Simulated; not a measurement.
## The 1T-GeSe2 monolayer between two gates

Aim: charge, voltage and capacitance of the 1T-GeSe2 monolayer in a field-effect set-up.

Calculated with an electronic-structure code; plane-wave DFT, PBE-D3(BJ), built-in PAW.

## (1) The structure

The cell holds 3 atoms: 2 Se and 1 Ge. Cell: a = 3.289 Å, b = 3.289 Å, c = 36.196 Å, α = 90.0°, β = 90.0°, γ = 120.0°. Vacuum lies along c.

## (2) Relaxing the slab

The starting cell is a guess, so the in-plane lattice and the atoms are relaxed first, with the slab cut off from its images along the normal.

input.yaml reads:

```yaml
crystal:
  lattice:
    - [3.28874, 0.0, 0.0]
    - [-1.64437, 2.8481323864, 0.0]
    - [0.0, 0.0, 36.1959427854]
  atoms:
    - { symbol: Se, position: [0.6666666667, 0.3333333333, 0.4641404176] }
    - { symbol: Ge, position: [0.0, 0.0, 0.5] }
    - { symbol: Se, position: [0.3333333333, 0.6666666667, 0.5358595824] }
  periodic: [true, true, false]
kpoints:
  mp_grid: { grid: [12, 12, 1] }
hamiltonian:
  xc: pbe
  dispersion: d3bj
scf:
  occupations: { method: fermi_dirac, width: 0.05 }
  convergence: { dr2_threshold: 1.0e-09 }
relax:
  f_tol: 0.004
  max_steps: 90
  cell: {}
output:
  write_potential: true
  write_density: true
  volumetric_format: npy
```

Run with:

```sh
$ dft run input.yaml --threads 4 --pin off --max-ram 12288MiB --backend cpu --events-out ev --progress --plain --runs-dir out
```

Numbers of over 12 decimals in the logs are rounded to 6 here.

The program printed:

```text
Warning: relax.cell: scf.convergence.dr2_threshold = 1e-9 eV is looser than the 1.89086227033e-10 eV advised for a relaxation that steers and ends on the stress (1e-10 eV for each atom of the cell: 3, times the square of relax.cell.stress_2d_tol = 0.05 N/m over 12.6 Å (the atoms' height at the walk's start and 5 Å past either face), 3.970e-2 GPa, over a crystal's default 0.05). What an SCF threshold leaves in a stress goes as its square root, and in the free energy as the threshold itself, and one threshold admits the most on a small cell: [figures from the program's tests cut] Set scf.convergence.dr2_threshold to 1.89086227033e-10 eV or tighter. [rest of the remark cut]
Engine: dft, aarch64-unknown-linux-gnu
Pseudopotentials: kind: paw
Pseudopotential: Se, paw, valence charge 16, recommended cutoff 420 eV (normal), Se.paw
Pseudopotential: Ge, paw, valence charge 14, recommended cutoff 420 eV (normal), Ge.paw
Functional definition: PBE
  parameter kappa = 0.804
  parameter beta = 0.066725
  exchange = pbe_x(kappa = kappa, mu = beta*pi^2/3)
  correlation = pbe_c(beta = beta)
Crystal: 3 atoms, lattice volume = 339.039 Å³
Basis set: ecut = 420 eV, 6757 PW (Γ), exchange–correlation on 48×48×486 points (8 copies of the dense FFT grid, shifted against one another)
Bands: 28, of which v1, the nominal top of the filled ones, is band 23 counted from 1 (22 counted from 0)
Symmetry: 12 space group operations
Space group: P-3m1 (ITA 164), of the structure as read, at distance tolerance 7.0e-5 Å
k-points: 19 of 144
Non-local potential: Se, projectors of the file, l = 0: 2, l = 1: 2, l = 2: 3, l = 3: 1
Non-local potential: Ge, projectors of the file, l = 0: 2, l = 1: 2, l = 2: 3, l = 3: 1
PAW form: soft (Blöchl's): semilocal exchange-correlation on the pseudo side does not see the compensation charge
PAW one-centre angular grid: Se, 590 points (default); XC on 64 Gauss nodes
PAW one-centre angular grid: Ge, 590 points (default); XC on 64 Gauss nodes
Initial density: superposition of atomic densities (neutral atoms: chi_scale 0, normalization atom), corrected by the library's trained network
Initial wavefunctions: pseudopotential atomic-orbital guess
Functional: x = pbe(κ = 0.804, μ = 0.219515), c = pbe(β = 0.066725)
SCF iter   1: F=—  HF=-15232.172253 eV  |F-HF|=—  |Δ(HF+E_count)|=         —  Δρ=1.28e-3  dr2=1.61e-2  ethr=1.77e-3  ⟨swp⟩=14.8  Hψ=3929  notcnv=0
preconditioner: auto → LDOS  [insulator: Δε(μ)=0.226 eV  Ē_g=11.761 eV  σ=0.050 eV  W_gap=0.54  n_scr=22 (ndim 8)  ℏωp=8.1 eV  f_vac=0.820  D(μ)=0.61/eV (n_scr^D=6)  ε∞_Penn≈1.5  β→1.0]
SCF iter   2: F=—  HF=-15232.180316 eV  |F-HF|=—  |Δ(HF+E_count)|=   8.06e-3  Δρ=1.30e-3  dr2=2.72e-2  ethr=3.50e-5  ⟨swp⟩=4.7  Hψ=1653  notcnv=0  defer=14
SCF iter   3: F=—  HF=-15232.173552 eV  |F-HF|=—  |Δ(HF+E_count)|=   6.76e-3  Δρ=2.57e-4  dr2=5.36e-4  ethr=3.50e-5  ⟨swp⟩=4.2  Hψ=1166  notcnv=0  defer=14
SCF iter   4: F=—  HF=-15232.173421 eV  |F-HF|=—  |Δ(HF+E_count)|=   1.32e-4  Δρ=3.32e-5  dr2=5.05e-6  ethr=1.17e-6  ⟨swp⟩=3.9  Hψ=1218  notcnv=0  defer=14
SCF iter   5: F=—  HF=-15232.173403 eV  |F-HF|=—  |Δ(HF+E_count)|=   1.74e-5  Δρ=1.15e-5  dr2=4.13e-7  ethr=1.10e-8  ⟨swp⟩=3.5  Hψ=1229  notcnv=0  defer=14
SCF iter   6: F=—  HF=-15232.173431 eV  |F-HF|=—  |Δ(HF+E_count)|=   2.75e-5  Δρ=3.33e-6  dr2=3.21e-8  ethr=8.97e-10  ⟨swp⟩=3.4  Hψ=1197  notcnv=0  defer=13
SCF iter   7: F=—  HF=-15232.173431 eV  |F-HF|=—  |Δ(HF+E_count)|=   5.09e-8  Δρ=9.55e-7  dr2=2.56e-9  ethr=6.98e-11  ⟨swp⟩=3.6  Hψ=1253  notcnv=0  defer=13
SCF iter   8: F=-15232.173431 eV  HF=-15232.173431 eV  |F-HF|=2.22e-9  |Δ(HF+E_count)|=   9.76e-9  Δρ=3.02e-7  dr2=2.19e-10  ethr=2.17e-12  ⟨swp⟩=12.1  Hψ=4006  notcnv=0
SCF 1 converged in 8 iterations: F = -15232.173431 eV  dr2 = 2.19e-10
  greatest PAW one-centre occupation: 1.000 electrons in one spin orbital (limit 2), on the Se atom at site 2 (counted from 0), in its partial waves of l = 2
relax step   1: F+E_penalty+E_count = -15232.17343086 eV  Δ(F+E_penalty+E_count) = +0.000e0 eV  max|allowed force component| = 5.568e0 eV/Å  Δτ_max = 0.0000 Å  P = +24.330 N/m  Ω = 339.039 Å³  fix = [c, alpha, beta]  reactions: c +0.000 N/m  (8 SCF iters, accepted)
Crystal: 3 atoms, lattice volume = 346.920 Å³
Basis set: ecut = 420 eV, 6901 PW (Γ), exchange–correlation on 48×48×486 points (8 copies of the dense FFT grid, shifted against one another)
Initial density: handed on by an earlier stage of this run
Initial wavefunctions: those handed on with the density
iter 1 solved again at ethr=1.69e-4 eV; its pass at ethr=3.10e-3 eV (dr2=7.78e-2 eV) is discarded
SCF iter   1: F=—  HF=-15233.735916 eV  |F-HF|=—  |Δ(HF+E_count)|=         —  Δρ=5.33e-3  dr2=7.88e-2  ethr=1.69e-4  ⟨swp⟩=2.9  Hψ=3621  notcnv=0
preconditioner: auto → LDOS  [metal: Δε(μ)=0.085 eV  Ē_g=10.908 eV  σ=0.050 eV  W_gap=0.38  n_scr=22 (ndim 8)  ℏωp=8.0 eV  f_vac=0.809  D(μ)=1.03/eV (n_scr^D=8)  β→1.0]
SCF iter   2: F=—  HF=-15233.723947 eV  |F-HF|=—  |Δ(HF+E_count)|=   1.20e-2  Δρ=1.58e-3  dr2=8.04e-3  ethr=1.69e-4  ⟨swp⟩=3.6  Hψ=1316  notcnv=0
SCF iter   3: F=—  HF=-15233.720071 eV  |F-HF|=—  |Δ(HF+E_count)|=   3.88e-3  Δρ=3.51e-4  dr2=4.24e-4  ethr=1.75e-5  ⟨swp⟩=3.1  Hψ=1264  notcnv=0  defer=1
SCF iter   4: F=—  HF=-15233.719667 eV  |F-HF|=—  |Δ(HF+E_count)|=   4.04e-4  Δρ=7.73e-5  dr2=2.28e-5  ethr=9.21e-7  ⟨swp⟩=3.1  Hψ=1223  notcnv=0  defer=1
SCF iter   5: F=—  HF=-15233.719680 eV  |F-HF|=—  |Δ(HF+E_count)|=   1.25e-5  Δρ=2.63e-5  dr2=4.79e-6  ethr=4.95e-8  ⟨swp⟩=3.1  Hψ=1188  notcnv=0  defer=1
SCF iter   6: F=—  HF=-15233.719681 eV  |F-HF|=—  |Δ(HF+E_count)|=   8.18e-7  Δρ=9.04e-6  dr2=4.03e-7  ethr=1.04e-8  ⟨swp⟩=3.5  Hψ=1124  notcnv=0  defer=1
SCF iter   7: F=—  HF=-15233.719704 eV  |F-HF|=—  |Δ(HF+E_count)|=   2.30e-5  Δρ=3.37e-6  dr2=3.29e-8  ethr=8.77e-10  ⟨swp⟩=3.4  Hψ=885  notcnv=0  defer=1
SCF iter   8: F=—  HF=-15233.719704 eV  |F-HF|=—  |Δ(HF+E_count)|=   6.25e-8  Δρ=9.03e-7  dr2=1.88e-9  ethr=7.15e-11  ⟨swp⟩=3.7  Hψ=1285  notcnv=0  defer=1
SCF iter   9: F=-15233.719704 eV  HF=-15233.719704 eV  |F-HF|=7.02e-10  |Δ(HF+E_count)|=   6.92e-9  Δρ=1.43e-7  dr2=4.15e-11  ethr=2.17e-12  ⟨swp⟩=10.7  Hψ=3527  notcnv=0
SCF 2 converged in 9 iterations: F = -15233.719704 eV  dr2 = 4.15e-11
relax step   2: F+E_penalty+E_count = -15233.71970368 eV  Δ(F+E_penalty+E_count) = -1.546e0 eV  max|allowed force component| = 1.406e0 eV/Å  Δτ_max = 0.1953 Å  P = +12.406 N/m  Ω = 346.920 Å³  energy of the carried Pulay correction = -2.793e-4 eV  fix = [c, alpha, beta]  reactions: c +0.000 N/m  (9 SCF iters, accepted)
[...]
SCF iter   7: F=—  HF=-15234.187979 eV  |F-HF|=—  |Δ(HF+E_count)|=   2.23e-7  Δρ=9.82e-7  dr2=3.21e-9  ethr=1.41e-10  ⟨swp⟩=3.1  Hψ=1071  notcnv=0  defer=1
SCF iter   8: F=-15234.187979 eV  HF=-15234.187979 eV  |F-HF|=2.35e-9  |Δ(HF+E_count)|=   1.57e-8  Δρ=2.91e-7  dr2=3.66e-10  ethr=2.17e-12  ⟨swp⟩=11.2  Hψ=3897  notcnv=0
SCF 3 converged in 8 iterations: F = -15234.187979 eV  dr2 = 3.66e-10
relax step   3: F+E_penalty+E_count = -15234.18797884 eV  Δ(F+E_penalty+E_count) = -4.683e-1 eV  max|allowed force component| = 6.140e-1 eV/Å  Δτ_max = 0.0028 Å  P = +3.984 N/m  Ω = 381.157 Å³  energy of the carried Pulay correction = -1.422e-3 eV  fix = [c, alpha, beta]  reactions: c +0.000 N/m  (8 SCF iters, accepted)
[...]
relax step   4: F+E_penalty+E_count = -15234.26709582 eV  Δ(F+E_penalty+E_count) = -7.912e-2 eV  max|allowed force component| = 1.513e-1 eV/Å  Δτ_max = 0.0175 Å  P = +0.910 N/m  Ω = 397.311 Å³  energy of the carried Pulay correction = -1.924e-3 eV  fix = [c, alpha, beta]  reactions: c +0.000 N/m  (8 SCF iters, accepted)
[...]
relax step   5: F+E_penalty+E_count = -15234.27221185 eV  Δ(F+E_penalty+E_count) = -5.116e-3 eV  max|allowed force component| = 1.976e-2 eV/Å  Δτ_max = 0.0062 Å  P = +0.098 N/m  Ω = 402.209 Å³  energy of the carried Pulay correction = -2.072e-3 eV  fix = [c, alpha, beta]  reactions: c +0.000 N/m  (7 SCF iters, accepted)
[...]
relax step   6: F+E_penalty+E_count = -15234.27226015 eV  Δ(F+E_penalty+E_count) = -4.830e-5 eV  max|allowed force component| = 9.113e-3 eV/Å  Δτ_max = 0.0023 Å  P = +0.013 N/m  Ω = 402.572 Å³  energy of the carried Pulay correction = -2.083e-3 eV  fix = [c, alpha, beta]  reactions: c +0.000 N/m  (5 SCF iters, accepted)
[...]
relax step   7: F+E_penalty+E_count = -15234.27226772 eV  Δ(F+E_penalty+E_count) = -7.572e-6 eV  max|allowed force component| = 7.947e-4 eV/Å  Δτ_max = 0.0010 Å  P = +0.006 N/m  Ω = 402.725 Å³  energy of the carried Pulay correction = -2.088e-3 eV  fix = [c, alpha, beta]  reactions: c +0.000 N/m  (5 SCF iters, accepted)
[...]
relax step   8: F+E_penalty+E_count = -15234.27604020 eV  Δ(F+E_penalty+E_count) = -3.772e-3 eV  max|allowed force component| = 2.122e-3 eV/Å  Δτ_max = 0.0000 Å  P = +0.087 N/m  Ω = 402.725 Å³  fix = [c, alpha, beta]  reactions: c +0.000 N/m  stress off target by 8.69e-2 N/m on what of the cell is left free  SCF on the basis re-selected at this cell (its energy is not comparable with the rows above)  (7 SCF iters)
[...]
relax step   9: F+E_penalty+E_count = -15234.27608482 eV  Δ(F+E_penalty+E_count) = -4.462e-5 eV  max|allowed force component| = 2.455e-4 eV/Å  Δτ_max = 0.0010 Å  P = +0.010 N/m  Ω = 403.407 Å³  energy of the carried Pulay correction = -1.442e-5 eV  fix = [c, alpha, beta]  reactions: c +0.000 N/m  (5 SCF iters, accepted)
iter 1 solved again at ethr=8.98e-7 eV; its pass at ethr=3.10e-3 eV (dr2=4.13e-4 eV) is discarded
SCF iter   1: F=—  HF=-15234.273954 eV  |F-HF|=—  |Δ(HF+E_count)|=         —  Δρ=6.16e-5  dr2=3.24e-7  ethr=8.98e-7  ⟨swp⟩=4.7  Hψ=4951  notcnv=0
eigensolver tolerance schedule: the retry pair's looser diagonalisation over-reported the residual by 1272.14 of it (diagonalisation noise at 0.58 of the residual, at the tolerance the schedule requests for it); recorded, not acted on — ethr = c·dr2/N_el stays at c = 1.0e-1
preconditioner: auto → LDOS  [metal: Δε(μ)=0.080 eV  Ē_g=10.034 eV  σ=0.050 eV  W_gap=0.38  n_scr=20 (ndim 8)  ℏωp=7.4 eV  f_vac=0.810  D(μ)=1.24/eV (n_scr^D=8)  β→1.0]
SCF iter   2: F=—  HF=-15234.276100 eV  |F-HF|=—  |Δ(HF+E_count)|=   2.15e-3  Δρ=2.07e-6  dr2=1.95e-8  ethr=7.05e-10  ⟨swp⟩=4.5  Hψ=1446  notcnv=0
SCF iter   3: F=—  HF=-15234.276100 eV  |F-HF|=—  |Δ(HF+E_count)|=   2.51e-7  Δρ=1.23e-6  dr2=9.48e-9  ethr=4.24e-11  ⟨swp⟩=3.6  Hψ=1154  notcnv=0
SCF iter   4: F=-15234.276101 eV  HF=-15234.276100 eV  |F-HF|=1.77e-7  |Δ(HF+E_count)|=   2.61e-7  Δρ=3.19e-7  dr2=2.84e-10  ethr=2.17e-12  ⟨swp⟩=15.1  Hψ=4427  notcnv=0
SCF 10 converged in 4 iterations: F = -15234.276101 eV  dr2 = 2.84e-10
relax step  10: F+E_penalty+E_count = -15234.27610052 eV  Δ(F+E_penalty+E_count) = -1.570e-5 eV  max|allowed force component| = 2.359e-4 eV/Å  Δτ_max = 0.0000 Å  P = +0.010 N/m  Ω = 403.407 Å³  fix = [c, alpha, beta]  reactions: c +0.000 N/m  stress off target by 9.96e-3 N/m on what of the cell is left free  SCF on the basis re-selected at this cell (its energy is not comparable with the rows above)  (4 SCF iters)
basis re-selected at this cell: Δ(F+E_penalty+E_count) = -1.570e-5 eV, ΔP = -0.000 N/m vs the last step (what re-selecting the basis moved, of the pressure what is left beyond the Pulay correction that the steps carried, after the strain that the cell walked since its last selection, with what the two solves' SCF thresholds leave and, on support functions, any second-order correction that the steps lacked; it is no m [...]
WARN: The input density's exchange-correlation potential varies sharply where the density is thin. Do not read a vacuum level from v_tot or v_xc, or from such a field of the output density. On a cell that repeats whose density bears no net charge and no dipole along the vacuum's axis use v_es (v_loc + v_h of the components); under efield.dipole_correction with no amplitude use v_es + v_field, which holds any external [...]
SCF converged after 4 iterations
Free energy (F): -15234.276101 eV
Harris-Foulkes:  -15234.276100 eV  (|F-HF|=1.77e-7)
Internal energy: -15234.266657 eV  (E = F + TS)
E sigma→0 (E₀):  -15234.271379 eV
Entropy (-TS):   -0.009443 eV (-3.148 meV/atom)
Fermi energy:    -5.511675 eV
--- Per-component energies (eV) ---
  E_band       = -1536.639918
  E_kinetic    = 347.849058
  E_local      = -135699.586555  (includes V_loc(G=0)·N_el)
  E_nonlocal   = -771.591448
  E_hartree    = 67362.085892
  E_xc         = -283.245098
  E_vxc        = -260.045637  (∫ρ·V_xc dr)
  E_paw        = -5843.947372  (= ΣΔE_a)
  E_vpaw       = 122.564631  (= ΣTr[D̂ρ^β])
  E_aug_tail   = -0.000872  (compensation charges beyond the density's cutoff)
  E_ewald      = 59654.932902
  E_disp       = -0.763163  (pairwise vdW)
  E_smearing   = -0.009443  (= −TS)
  E_closure    = 0.000000  (closes the sum)
  Σ components = -15234.276101   (vs F -15234.276101, Δ=0.00e0)
--- Forces (eV/Å), atoms counted from 1 ---
  atom   1  Se     0.00000000    -0.00000000    -0.00023588
  atom   2  Ge    -0.00000000     0.00000000     0.00000000
  atom   3  Se     0.00000000     0.00000000     0.00023588
  max |Σ_I F_I| component: 1.05e-30 eV/Å
--- 2D stress c σ (N/m, compression-positive) ---
        0.009963      -0.000000      -0.000000
       -0.000000       0.009963      -0.000000
       -0.000000      -0.000000       0.000000
  P = ½ c Tr σ = 0.0100 N/m
--- Band table (eV; the first three rows and the last of 19) ---
  k-point 0: bands = [... 19 lower, -6.1021, -6.1021, -5.6584, -5.6584, -4.2890, -2.2830, -1.4135, -1.4135, ... 1 higher]
  k-point 1: bands = [... 19 lower, -6.9870, -6.4331, -6.1240, -5.5433, -3.7683, -1.8992, -1.4204, -1.2366, ... 1 higher]
  k-point 2: bands = [... 19 lower, -7.2341, -6.9781, -6.9294, -5.5485, -3.6383, -1.8288, -0.8155, -0.5173, ... 1 higher]
  k-point 18: bands = [... 19 lower, -10.0017, -9.6853, -6.8317, -6.8317, -4.4357, -0.5081, -0.5081, 0.5592, ... 1 higher]
  the weakly bound empty levels are not read free of the cell's end (no_gap_told)
--- Relaxed structure (8 steps of the walk, 8 accepted, 2 SCFs on fresh bases) ---
  F+E_penalty+E_count = -15234.27610052 eV   max|allowed force component| = 2.359e-4 eV/Å   (the final SCF, on the basis selected at the relaxed cell)
  cell:  # Å, volume = 403.4073 Å³
    - [3.587374, 0, 0]
    - [-1.793687, 3.106757, 0]
    - [0, 0, 36.1959427854]
  atoms:
    - { symbol: Se, position: [0.666667, 0.333333, 0.458006] }
    - { symbol: Ge, position: [0, 0, 0.5] }
    - { symbol: Se, position: [0.333333, 0.666667, 0.541994] }
```

The job ended after 31 s (4 threads of Arm Neoverse V1, shared host; peak memory 0.8 GiB).

Step by step:

```csv
step,energy less that of the first step (eV),largest force component (eV/Å),volume (Å³)
1,0.0000,5.5677,339.04
2,-1.5463,1.4063,346.92
3,-2.0145,0.6140,381.16
4,-2.0937,0.1513,397.31
5,-2.0988,0.0198,402.21
6,-2.0988,0.0091,402.57
7,-2.0988,0.0008,402.72
8*,-2.1026,0.0021,402.72
9,-2.1027,0.0002,403.41
10*,-2.1027,0.0002,403.41
```

Relaxation steps marked * repeat the geometry before them on a plane-wave basis chosen anew for their cell, so energy and pressure can jump there.

Forces are held to the 12 operations that the run works with; a distortion that breaks them can't arise in this run.

```csv
cell as run,before,after,change
a (Å),3.289,3.587,+9.1 %
b (Å),3.289,3.587,+9.1 %
```

The atoms that moved most (Å, along periodic axes as changes of fractional coordinates times the final cell, across vacuum about the mean position):

```csv
atom,dx,dy,dz,length
Se3,0.000,0.000,0.222,0.222
Se1,0.000,0.000,-0.222,0.222
```

Final coordinates:

```xyz
3
Lattice="3.5874 0.0000 0.0000 -1.7937 3.1068 0.0000 0.0000 0.0000 36.1959" Properties=species:S:1:pos:R:3
Se    1.7937    1.0356   16.5779
Ge    0.0000    0.0000   18.0980
Se    0.0000    2.0712   19.6180
```

This step gave:

* energy at zero smearing: -15234.2714 eV

The lattice constant a goes from 3.289 to 3.587 Å.

(Part 1 of 3 ends here.)

[Logs are printed without paths, hosts, clocks, repeated set-up lines and the standing remarks that a program may print on its own settings, such as how far it seeks lower states.]

[Hosts, paths, dates, database ids (printed as entryN), source tags and the programs' standing remarks are cut or masked in the printed files.]

[Maps of the electrostatic potential energy from the program leave out the sawtooth potential of an applied field or a dipole correction, so their vacuum need not be flat; planar profiles and work functions include it.]
